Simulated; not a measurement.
System: (SrO)2(KF)2 [001] superlattice, started as rocksalt type, space group P4/nmm.

The structure is tetragonal, space group P4/nmm (No. 129). The conventional cell has a = 3.590 Å, b = 3.590 Å, c = 10.306 Å, α = 90.00°, β = 90.00°, γ = 90.00°. F has 5 K at 2.54 to 2.64 Å and 1 Sr at 2.55 Å nearest. K has 5 F at 2.54 to 2.64 Å and 1 O at 2.66 Å nearest. O has 5 Sr at 2.46 to 2.54 Å and 1 K at 2.66 Å nearest. Sr has 5 O at 2.46 to 2.54 Å and 1 F at 2.55 Å nearest. Farther neighbours and most contacts between anions are not listed.

```
F K O Sr
1.0
     2.53875    2.53875    0.00000
    -2.53875    2.53875    0.00000
     0.00000    0.00000   10.30640
F K O Sr
2 2 2 2
Direct
  0.50000 0.50000 0.49338
  0.00000 0.00000 0.75662
  0.00000 0.00000 0.50003
  0.50000 0.50000 0.74997
  0.50000 0.50000 0.00815
  0.00000 0.00000 0.24185
  0.00000 0.00000 0.00360
  0.50000 0.50000 0.24640
```

Computed with an electronic-structure code: DFT LDA, scalar-relativistic, plane waves, PAW. Run with cutoff 420 eV, 8×8×2 k-mesh, fixed occupations. The starting cell was built on a prototype and not taken from a measurement, so the phase need not exist.

Q: Predict the Born charge (rows field, columns displacement).

Neutrality makes the Born charges add up to zero. Symmetry leaves 4 kinds of site among the 8 atoms, and equivalent atoms share their principal values. Mean Born charge (rows field, columns displacement): F1 -1.27, K3 1.22, O5 -2.23, Sr7 2.28 e.

Born charge (rows field, columns displacement) (e), principal values of the symmetric part by kind of site:

| atom | atoms with these values | low | middle | high | mean |
| --- | --- | --- | --- | --- | --- |
| F1 | 2 | -1.51 | -1.15 | -1.15 | -1.27 |
| K3 | 2 | 1.15 | 1.15 | 1.36 | 1.22 |
| O5 | 2 | -2.48 | -2.48 | -1.74 | -2.23 |
| Sr7 | 2 | 1.89 | 2.48 | 2.48 | 2.28 |

In full for O5:

```
-2.48  0.00  0.00
 0.00 -2.48  0.00
 0.00  0.00 -1.74
```

The run (DFPT phonons and Raman tensors, LDA, KSrOF, 8 atoms, k-mesh 8×8×2, cutoff 420 eV) took 2.4 min on 8 threads of Arm Neoverse V2, shared host.

[Logs are printed without paths, hosts, clocks, repeated set-up lines and the standing remarks that a program may print on its own settings, such as how far it seeks lower states.]

[Hosts, paths, dates, database ids (printed as entryN), source tags and the programs' standing remarks are cut or masked in the printed files.]
